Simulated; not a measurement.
# Calculated records

## Fluorite-type ZrO2, displaced supercell (96 atoms): cost and accuracy of settings

The cell holds 96 atoms: 32 Zr and 64 O. Cell: a = 10.140 Å, b = 10.140 Å, c = 10.140 Å, α = 90.0°, β = 90.0°, γ = 90.0°. It derives from ZrO2 (fluorite-type), repeated 2×2×2. fluorite-type ZrO2 (a = 5.07 A), 2 x 2 x 2 conventional cells; every coordinate displaced by a Gaussian of 0.09 A.

| Item | Value |
| --- | --- |
| method | Kohn-Sham DFT, PBE, PAW (set soft_2), plane waves (and 6 further levels or steps) |
| program | unnamed code |
| settings of one run | cutoff 420 eV, 1×1×1 k-mesh, fixed occupations, threads 4, repeats 1×1×1, PAW set soft 2 |
| cost | 10 runs, 21 min in all on 4 threads of Arm Neoverse V2, shared host (the runs of this entry) |
| notes | One k-point samples the zone, so gaps and level spacings can miss the band edges. The highest filled and lowest empty levels differ by 1.95 eV (at Γ alone); a semilocal functional tends to put such gaps too low. The geometry was built by rule, was displaced at random and isn’t relaxed at this level: its force components are 2.0 eV/Å r.m.s. Only the Γ point is sampled in the main run, in a cell whose shortest periodic width is 10 Å. |
| free energy per atom | -1774.3804 eV/atom |
| density | 6.28 g/cm³ |
| pressure | 14.59 GPa |
| r.m.s. force component | 1.954 eV/Å |
| spacing of highest filled and lowest empty level | 1.955 eV |
| wall time of the 10 DFT runs | 21 min |

Tightening the reference moves its forces by 0.095 % with a cutoff of 500 eV, 2.7 % with the k-mesh 2×2×2 and 3.0e-4 % with the preset high at the same cutoff, so it isn't converged in k-sampling. Of the other numerical variants, support functions low (0.11 %) and support functions medium (0.11 %) stay within 1 % of the reference. Among the changes of functional, dispersion, potentials or spin set against this reference that can be judged, functional PBE0 moves the forces most, by 135 meV/Å r.m.s. (6.9 %). Left aside here: hamiltonian.xc = "pbesol" and magnetization.spin_polarized = true (54 meV/Å).

[Hosts, paths, dates, database ids (printed as entryN), source tags and the programs' standing remarks are cut or masked in the printed files.]
